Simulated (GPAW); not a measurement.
# Near-edge structure at the Se K edge of zinc-blende (ZnSe)₁₋ₓ(BeSe)ₓ at x = 0.75, part 2 of 3

What does the Se K edge look like in zinc-blende (ZnSe)₁₋ₓ(BeSe)ₓ at x = 0.75?

GPAW 26.7.0; X-ray absorption from dipole matrix elements to empty bands, plane-wave PAW PBE.

So far. Step 3 (The field without a hole): The mesh shows a gap of 2.42 eV. The excited electron is kept all the same, so that all members of the series, with or without a gap, are treated alike.

### Step 5. Spectrum with XCH, Se atom 2

The holes are 7.5 Å apart. In GPAW the data set carries the hole's charge, so charge=0 means a charged cell and charge=-1 a neutral one. The excited electron is kept in the cell, where it fills the lowest empty states and screens the hole. After the field has converged, empty bands are computed with the density fixed and the dipole matrix elements are summed.

The absorber has 3 Be at 2.24 Å and 1 Zn at 2.39 Å (distorted tetrahedral).

xas.py reads:

```python
import numpy as np
from ase import Atoms
from ase.parallel import parprint, paropen
from gpaw import GPAW, PW, FermiDirac, Mixer, MixerDif, setup_paths
from gpaw.test import gen
setup_paths.insert(0, '.')
gen('Se', name='fch1s', xcname='PBE', corehole=(1, 0, 1), write_xml=True)
from gpaw.mpi import world
world.barrier()

atoms = Atoms('BeSeBeSeBeSeBeSeZnSeBeSeZnSeBeSe',
    cell=[[0, 5.27125, 5.27125],
     [5.27125, 0, 5.27125],
     [5.27125, 5.27125, 0]],
    scaled_positions=[[0.9998038, 0.0011997, 0.9998434],
     [0.1056205, 0.1316024, 0.1314343],
     [0.9989108, 0.9990953, 0.5000315],
     [0.1239515, 0.125056, 0.6246636],
     [0.9999269, 0.5000218, 0.9996312],
     [0.1037898, 0.6328271, 0.1312023],
     [0.999905, 0.499986, 0.4995875],
     [0.1255408, 0.6243676, 0.6244698],
     [0.4986288, 0.0014295, 0.0000413],
     [0.6386609, 0.1125613, 0.139735],
     [0.4991494, 0.0007874, 0.5009497],
     [0.6306679, 0.1314842, 0.6068349],
     [0.4962987, 0.5032289, 0.9982361],
     [0.638873, 0.6106517, 0.1391295],
     [0.501235, 0.4998112, 0.500116],
     [0.6312656, 0.6325583, 0.6053882]],
    pbc=True)
atoms.calc = calc = GPAW(legacy_gpaw=True, mode=PW(400, force_complex_dtype=True), xc='PBE', setups={1: 'fch1s'},
    kpts={'size': (3, 3, 3), 'gamma': True}, occupations=FermiDirac(0.04),
    charge=-1, mixer=Mixer(0.1, 5, 50), maxiter=150,
    convergence={'density': 0.0001, 'eigenstates': 1e-6}, txt='scf.txt')
energy = atoms.get_potential_energy() + calc.get_reference_energy()
ef = calc.get_fermi_level()
out = dict(energy=energy, fermi=ef, forces=atoms.get_forces().tolist())
parprint(f'all-electron energy {energy:.4f} eV, Fermi level {ef:.4f} eV')
ev = np.array([[calc.get_eigenvalues(k, s) for k in range(len(calc.get_ibz_k_points()))] for s in range(calc.get_number_of_spins())])
out['homo'], out['lumo'], out['counts'] = ev[ev < ef].max(), ev[ev > ef].min(), sorted(set((ev < ef).sum((0, 2)).tolist()))
out['filled'] = (ev[:, 0] < ef).sum(1).tolist()

from ase.units import Ha
from gpaw.xas import dipole_matrix_elements
nb = int(calc.get_number_of_electrons() / 2) + 151
top, nb = nb, nb + 8 + nb // 12
nscf = calc.fixed_density(kpts={'size': (4, 4, 4), 'gamma': True}, nbands=nb,
    convergence={'bands': top, 'eigenstates': 5e-3}, maxiter=60, txt='nscf.txt')
cell = atoms.cell.array
ops = [cell.T @ U.T @ np.linalg.inv(cell.T) for U in nscf.wfs.kd.symmetry.op_scc]
filled = [42]  # bands filled in the ground state, by spin
E = np.arange(-6, 30, 0.1)
fwhm = np.interp(E, [4, 25], [2.33, 3.5])
Y, X, zero, highest = 0, 0, 1e9, 1e9
for spin in range(nscf.get_number_of_spins()):
    wfs = nscf.wfs
    mine = wfs.bd.get_slice()  # this rank's bands
    A = dipole_matrix_elements(wfs.setups[1])
    eps = np.zeros((wfs.kd.nibzkpts, nb))
    d = np.zeros((3, A.shape[1], wfs.kd.nibzkpts, nb), complex)
    for kpt in wfs.kpt_u:
        if kpt.s == spin and 1 in kpt.P_ani:
            eps[kpt.k, mine] = kpt.eps_n * Ha
            d[:, :, kpt.k, mine] = (kpt.weight * wfs.nspins / 2) ** 0.5 * np.inner(A, kpt.P_ani[1])
    world.sum(eps)
    world.sum(d)
    T = np.einsum('amkn,bmkn->abkn', d, d.conj()).real
    T = sum(np.einsum('ai,ijkn,bj->abkn', R, T, R) for R in ops) / len(ops)
    empty = np.ones_like(eps, bool) & (np.arange(nb) >= filled[spin])
    zero, highest = min(zero, eps[empty].min()), min(highest, eps[:, top - 1].min())
    lines = [(eps, T, empty)] if spin == 0 else lines + [(eps, T, empty)]
for eps, T, empty in lines:
    f = np.einsum('aakn->akn', T).reshape(3, -1)
    x = eps.ravel() - zero
    w = np.interp(x, E, fwhm) / 2.35482
    g = np.exp(-0.5 * ((E[:, None] - x) / w) ** 2) / (w * (2 * np.pi) ** 0.5)
    Y = Y + (f * empty.ravel()) @ g.T
    X = X + (f * ~empty.ravel()) @ g.T
out.update(E=E.round(2).tolist(), xas=Y.tolist(), xes=X.tolist(), zero=zero, valid=highest - zero, nk=len(eps), nb=nb)
for i in range(0, len(E), 10):
    parprint(f'{E[i]:7.2f}', *(f'{v:10.3e}' for v in Y[:, i]))
import json
with paropen('out.json', 'w') as f:
    json.dump(out, f)
```

Launch:

```sh
$ OMP_NUM_THREADS=1 mpirun -n 4 gpaw python xas.py
```

Numbers of over 12 decimals in the logs are rounded to 6 here.

What it wrote:

```text
Input parameters:
  charge: -1
  convergence: {density: 0.0001,
                eigenstates: 1e-06}
  kpts: {gamma: True,
         size: (3, 3, 3)}
  maxiter: 150
  mixer: {backend: pulay,
          beta: 0.1,
          method: separate,
          nmaxold: 5,
          weight: 50}
  mode: {ecut: 400.0,
         force_complex_dtype: True,
         name: pw}
  occupations: {fixmagmom: False,
                name: fermi-dirac,
                width: 0.04}
  setups: {1: fch1s}
  xc: PBE

Initialize ...

[... PAW data sets ...]

Reference energy: -616236.713282  # eV

Spin-paired calculation

[... convergence settings ...]
Symmetries present (total): 1
  [... symmetry matrices ...]

27 k-points: 3 x 3 x 3 Monkhorst-Pack grid
14 k-points in the irreducible part of the Brillouin zone
       k-points in crystal coordinates                weights
   0:     0.00000000    0.00000000    0.00000000          1/27
   1:     0.00000000    0.00000000    0.33333333          2/27
   2:     0.00000000    0.33333333   -0.33333333          2/27
   3:     0.00000000    0.33333333    0.00000000          2/27
   4:     0.00000000    0.33333333    0.33333333          2/27
   5:     0.33333333   -0.33333333   -0.33333333          2/27
   6:     0.33333333   -0.33333333    0.00000000          2/27
   7:     0.33333333   -0.33333333    0.33333333          2/27
   8:     0.33333333    0.00000000   -0.33333333          2/27
   9:     0.33333333    0.00000000    0.00000000          2/27
          ...
  13:     0.33333333    0.33333333    0.33333333          2/27

Wave functions: Plane wave expansion
  Cutoff energy: 400.000 eV
  Number of coefficients (min, max): 5209, 5365
  Pulay-stress correction: 0.000000 eV/Ang^3 (de/decut=0.000000)
  Using FFTW library
  Wavefunction extrapolation:
    Improved wavefunction reuse through dual PAW basis

Occupation numbers: Fermi-Dirac:
  width: 0.0400  # eV

Eigensolver
   Davidson(niter=2)

Densities:
  Coarse grid: 35*35*35 grid
  Fine grid: 70*70*70 grid
  Total Charge: 0.000000

Density mixing:
  Method: separate
  Backend: pulay
  Linear mixing parameter: 0.1
  old densities: 5
  Width of damping distribution: 1.1
  Damping of long wavelength oscillations: 50

[... Hamiltonian set-up ...]
Number of atoms: 16
Number of atomic orbitals: 74
Number of bands in calculation: 55
Number of valence electrons: 85
Bands to converge: occupied

... initialized

Initializing position-dependent things.

Density initialized from atomic densities
Creating initial wave functions:
  55 bands from LCAO basis set

                              Be

                                Be
                        Be

                          Be
                          Se
                  Se          Zn
                      Be
                    Se
            Se           Se
                Be
                 Se
        Zn
                  Se
          Se

Atomic positions and initial magnetic moments

Positions:
   0 Be     5.276748   10.540640    5.276540    ( 0.0000,  0.0000,  0.0000)
   1 Se     1.386532    1.249575    1.250461    ( 0.0000,  0.0000,  0.0000)
   2 Be     7.902272    7.901300   10.531990    ( 0.0000,  0.0000,  0.0000)
   3 Se     3.951959    3.946137    1.312581    ( 0.0000,  0.0000,  0.0000)
   4 Be     7.905046   10.540171    7.906605    ( 0.0000,  0.0000,  0.0000)
   5 Se     4.027390    1.238702    3.882892    ( 0.0000,  0.0000,  0.0000)
   6 Be     5.269002    7.904200    7.906300    ( 0.0000,  0.0000,  0.0000)
[...]
13 Se     3.952284    4.101046    6.586557    ( 0.0000,  0.0000,  0.0000)
  14 Be     5.270866    5.278371    5.276765    ( 0.0000,  0.0000,  0.0000)
  15 Se     6.525525    6.518711    6.661932    ( 0.0000,  0.0000,  0.0000)

Unit cell:
           periodic     x           y           z      points  spacing
  1. axis:    yes    0.000000    5.271250    5.271250    35     0.1739
  2. axis:    yes    5.271250    0.000000    5.271250    35     0.1739
  3. axis:    yes    5.271250    5.271250    0.000000    35     0.1739

  Lengths:   7.454673   7.454673   7.454673
  Angles:   60.000000  60.000000  60.000000

Effective grid spacing dv^(1/3) = 0.1898

iter:   1   -74.077659
iter:   2   -73.338482   -0.89  -1.09
iter:   3   -72.076553   -1.08  -1.14
iter:   4   -72.064370   -1.86  -1.37
iter:   5   -72.082685c  -2.18  -1.48
iter:   6   -72.054609c  -2.62  -1.98
iter:   7   -72.040392c  -3.11  -2.11
iter:   8   -72.039247c  -4.06  -2.49
iter:   9   -72.038010c  -3.86  -2.56
iter:  10   -72.037442c  -4.71  -3.01
iter:  11   -72.037402c  -5.69  -3.26
iter:  12   -72.037355c  -5.11  -3.35
iter:  13   -72.037392c  -5.90  -3.71
iter:  14   -72.037343c  -6.09c -3.85
iter:  15   -72.037351c  -7.17c -4.01c

Converged after 15 iterations.

Dipole moment: (-29.530100, -32.583710, -36.018318) |e|*Ang

Energy contributions relative to reference atoms: (reference = -616236.713282)

Kinetic:       +127.207876
Potential:     -115.227132
External:        +0.000000
XC:             -83.072568
Entropy (-ST):   -0.024875
Local:           -0.933089
SIC:             +0.000000
--------------------------
Free energy:    -72.049789
Extrapolated:   -72.037351

Showing only first 2 kpts
 Kpt  Band  Eigenvalues  Occupancy
  0    40      4.75986    2.00000
  0    41      4.88337    2.00000
  0    42      6.96462    2.00000
  0    43      7.24015    1.99999

  1    40      4.33799    2.00000
  1    41      4.59648    2.00000
  1    42      7.67189    1.75338
[...]
Fermi level: 7.75035

No gap
No difference between direct/indirect transitions

Forces in eV/Ang:
  0 Be   -0.73759   -0.66032   -0.72578
  1 Se    0.30322   -0.25435   -0.29856
  2 Be    0.72297    0.69651   -0.70245
  3 Se   -0.00021   -0.01788    0.04361
  4 Be    0.70666   -0.65617    0.73920
  5 Se    0.02145    0.04308   -0.02418
  6 Be    0.02108   -0.03031   -0.01491
[...]
13 Se   -0.12418    0.14601   -0.03252
 14 Be    0.03032    0.04144   -0.01486
 15 Se   -0.03542    0.00515    0.01459
Scalar-relativistic atomic PBE calculation for Se (Selenium, Z=34)
Core hole in 1s state (1s occupation: 1.0)
600 radial gridpoints.
|------------------------------------------------|
|------------------------------------------------|
[... the atom generator's iteration count ...]

Energy contributions:
-------------------------
Kinetic:    +1995.332652
XC:           -77.338929
Potential:  -3880.415820
-------------------------
Total:      -1962.422097

state      eigenvalue         ekin         rmax
-----------------------------------------------
1s^1.0 :  -474.645999   596.265971        0.029
2s^2.0 :   -62.888667   119.745014        0.161
2p^6.0 :   -56.461753   117.818727        0.128
3s^2.0 :    -8.979962    28.652734        0.489
3p^6.0 :    -6.776424    26.375695        0.482
3d^10.0:    -2.889029    21.572423        0.430
4s^2.0 :    -1.099374     4.413458        1.422
4p^4.0 :    -0.643622     3.138376        1.627
-----------------------------------------------
(units: Bohr and Hartree)

Generating PAW setup
Kinetic energy of the core from tauc = 1996.400626
Cutoffs:
rc(s)=1.600
rc(p)=1.900
rc(d)=1.600
rc(vbar)=1.440
rc(comp)=1.600
rc(nct)=1.900

Kinetic energy of the core states: 1973.952231
Charge: 1.0
Core electrons: 27.0
Valence electrons: 6.0
Pseudo-core charge: 0.683671
Shape function alpha=3.906
Pseudo-electron charge 7.110734
state    eigenvalue         norm
--------------------------------
4s(2) :    -1.099374     1.141074
*s    :    -0.099374
4p(4) :    -0.643622     1.036229
*p    :     0.356378
*d    :     0.000000
--------------------------------

Diagonalizing with gridspacing h=0.050

state   all-electron     PAW
-------------------------------
4s:      -1.099374    -1.100023
4p:      -0.643622    -0.644201
*d:                   -0.133486
*f:                   -0.018142
-------------------------------
all-electron energy -616308.7506 eV, Fermi level 7.7503 eV
[...]
27.00  7.340e-08  7.441e-08  7.346e-08
  28.00  7.583e-08  7.729e-08  7.589e-08
  29.00  7.841e-08  7.977e-08  7.842e-08
```

The job ended after 3.5 min (4 MPI ranks of Arm Neoverse V2, shared host; peak memory 0.6 GiB).

The Se K spectrum, Se atom 2, excited-electron core hole (neutral cell) (energy from the bottom of the conduction band, which holds the excited electron; intensity scaled to a mean of 1 over the first 20 eV):

| E (eV) | isotropic | ε ∥ x | ε ∥ y |
| --- | --- | --- | --- |
| -2.0 | 0.00 | 0.00 | 0.00 |
| -1.4 | 0.01 | 0.01 | 0.01 |
| -0.8 | 0.04 | 0.05 | 0.04 |
| -0.2 | 0.14 | 0.14 | 0.13 |
| 0.4 | 0.32 | 0.32 | 0.31 |
| 1.0 | 0.60 | 0.60 | 0.59 |
| 1.6 | 0.90 | 0.91 | 0.90 |
| 2.2 | 1.18 | 1.18 | 1.18 |
| 2.8 | 1.40 | 1.40 | 1.40 |
| 3.4 | 1.57 | 1.56 | 1.56 |
| 4.0 | 1.62 | 1.61 | 1.62 |
| 4.6 | 1.55 | 1.54 | 1.56 |
| 5.2 | 1.44 | 1.43 | 1.46 |
| 5.8 | 1.39 | 1.38 | 1.41 |
| 6.4 | 1.39 | 1.38 | 1.41 |
| 7.0 | 1.36 | 1.35 | 1.37 |
| 7.6 | 1.28 | 1.29 | 1.28 |
| 8.2 | 1.20 | 1.21 | 1.18 |
| 8.8 | 1.13 | 1.14 | 1.10 |
| 9.4 | 1.06 | 1.08 | 1.03 |
| 10.0 | 0.98 | 1.00 | 0.96 |
| 10.6 | 0.91 | 0.92 | 0.90 |
| 11.2 | 0.87 | 0.87 | 0.87 |
| 11.8 | 0.85 | 0.85 | 0.87 |
| 12.4 | 0.84 | 0.83 | 0.85 |
| 13.0 | 0.82 | 0.81 | 0.83 |
| 13.6 | 0.79 | 0.79 | 0.80 |
| 14.2 | 0.77 | 0.76 | 0.77 |
| 14.8 | 0.75 | 0.74 | 0.75 |
| 15.4 | 0.73 | 0.73 | 0.74 |
| 16.0 | 0.73 | 0.73 | 0.73 |
| 16.6 | 0.73 | 0.73 | 0.73 |
| 17.2 | 0.75 | 0.75 | 0.74 |
| 17.8 | 0.76 | 0.76 | 0.76 |
| 18.4 | 0.77 | 0.78 | 0.78 |
| 19.0 | 0.78 | 0.78 | 0.78 |
| 19.6 | 0.78 | 0.78 | 0.78 |
| 20.2 | 0.76 | 0.77 | 0.76 |
| 20.8 | 0.75 | 0.76 | 0.75 |
| 21.4 | 0.75 | 0.76 | 0.74 |
| 22.0 | 0.75 | 0.76 | 0.74 |
| 22.6 | 0.76 | 0.77 | 0.76 |
| 23.2 | 0.77 | 0.78 | 0.77 |
| 23.8 | 0.78 | 0.78 | 0.79 |
| 24.4 | 0.78 | 0.78 | 0.79 |
| 25.0 | 0.78 | 0.78 | 0.79 |
| 25.6 | 0.78 | 0.77 | 0.79 |
| 26.2 | 0.77 | 0.77 | 0.78 |
| 26.8 | 0.78 | 0.77 | 0.78 |

Main maxima below 26 eV (height): 4.0 eV (1.62). A K edge sees empty p states on the absorber.

The energy difference (zero at 12695 eV) isn't read as a photon energy: for so heavy an absorber the terms left out (the hole's spin, the functional's error) amount to tens of eV or more.

### Step 6. Cell without a hole, the energy reference

The absorbing element, whose data set is made anew, changes for the next run, so it gets a reference energy of its own.

scf.py reads:

```python
import numpy as np
from ase import Atoms
from ase.parallel import parprint, paropen
from gpaw import GPAW, PW, FermiDirac, Mixer, MixerDif, setup_paths
from gpaw.test import gen
setup_paths.insert(0, '.')
gen('Zn', name='nch1s', xcname='PBE', corehole=(1, 0, 0), write_xml=True)
from gpaw.mpi import world
world.barrier()

atoms = Atoms('BeSeBeSeBeSeBeSeZnSeBeSeZnSeBeSe',
    cell=[[0, 5.27125, 5.27125],
     [5.27125, 0, 5.27125],
     [5.27125, 5.27125, 0]],
    scaled_positions=[[0.9998038, 0.0011997, 0.9998434],
     [0.1056205, 0.1316024, 0.1314343],
     [0.9989108, 0.9990953, 0.5000315],
     [0.1239515, 0.125056, 0.6246636],
     [0.9999269, 0.5000218, 0.9996312],
     [0.1037898, 0.6328271, 0.1312023],
     [0.999905, 0.499986, 0.4995875],
     [0.1255408, 0.6243676, 0.6244698],
     [0.4986288, 0.0014295, 0.0000413],
     [0.6386609, 0.1125613, 0.139735],
     [0.4991494, 0.0007874, 0.5009497],
     [0.6306679, 0.1314842, 0.6068349],
     [0.4962987, 0.5032289, 0.9982361],
     [0.638873, 0.6106517, 0.1391295],
     [0.501235, 0.4998112, 0.500116],
     [0.6312656, 0.6325583, 0.6053882]],
    pbc=True)
atoms.calc = calc = GPAW(legacy_gpaw=True, mode=PW(400, force_complex_dtype=True), xc='PBE', setups={12: 'nch1s'},
    kpts={'size': (3, 3, 3), 'gamma': True}, occupations=FermiDirac(0.02),
    charge=0, mixer=Mixer(0.1, 5, 50), maxiter=150,
    convergence={'density': 0.0001, 'eigenstates': 1e-6}, txt='scf.txt')
energy = atoms.get_potential_energy() + calc.get_reference_energy()
ef = calc.get_fermi_level()
out = dict(energy=energy, fermi=ef, forces=atoms.get_forces().tolist())
parprint(f'all-electron energy {energy:.4f} eV, Fermi level {ef:.4f} eV')
ev = np.array([[calc.get_eigenvalues(k, s) for k in range(len(calc.get_ibz_k_points()))] for s in range(calc.get_number_of_spins())])
out['homo'], out['lumo'], out['counts'] = ev[ev < ef].max(), ev[ev > ef].min(), sorted(set((ev < ef).sum((0, 2)).tolist()))
out['filled'] = (ev[:, 0] < ef).sum(1).tolist()
import json
with paropen('out.json', 'w') as f:
    json.dump(out, f)
```

Launch:

```sh
$ OMP_NUM_THREADS=1 mpirun -n 4 gpaw python scf.py
```

What it wrote:

```text
Input parameters:
  convergence: {density: 0.0001,
                eigenstates: 1e-06}
  kpts: {gamma: True,
         size: (3, 3, 3)}
  maxiter: 150
  mixer: {backend: pulay,
          beta: 0.1,
          method: separate,
          nmaxold: 5,
          weight: 50}
  mode: {ecut: 400.0,
         force_complex_dtype: True,
         name: pw}
  occupations: {fixmagmom: False,
                name: fermi-dirac,
[...]
*s    :     0.780349
4p(0) :    -0.041035     1.007410
*p    :     0.958965
3d(10):    -0.372700     0.153765
*d    :     0.627300
--------------------------------

Diagonalizing with gridspacing h=0.050

state   all-electron     PAW
-------------------------------
4s:      -0.219651    -0.219820
4p:      -0.041035    -0.041071
3d:      -0.372700    -0.373322
*f:                    0.071886
-------------------------------
all-electron energy -629004.1665 eV, Fermi level 5.9024 eV
[key lines of the parts left out:]
Converged after 17 iterations.
Dipole moment: (-28.613795, -31.472250, -34.897769) |e|*Ang
Free energy:    -64.145591
Fermi level: 5.90243
```

Elapsed: 39 s, on 4 MPI ranks; peak memory 0.3 GiB; 2.6 min of CPU time.

Reference energy: -629004.167 eV with the cores included.

[end of part 2 of 3]

[Banner, clock and machine lines of the logs are left out without a mark of their own.]

[Logs are printed without paths, hosts, clocks, repeated set-up lines and the standing remarks that a program may print on its own settings, such as how far it seeks lower states.]

[Hosts, paths, dates, database ids (printed as entryN), source tags and the programs' standing remarks are cut or masked in the printed files.]

[Lists of maxima count a maximum above −3 eV only where it reaches 4 % of the highest in the window and stands out from its surroundings by 2 % of it (1.5 % where it reaches 55 %); shoulders and weaker maxima are passed over, and of the rest the first, up to two pre-edge ones and the few strongest are named.]
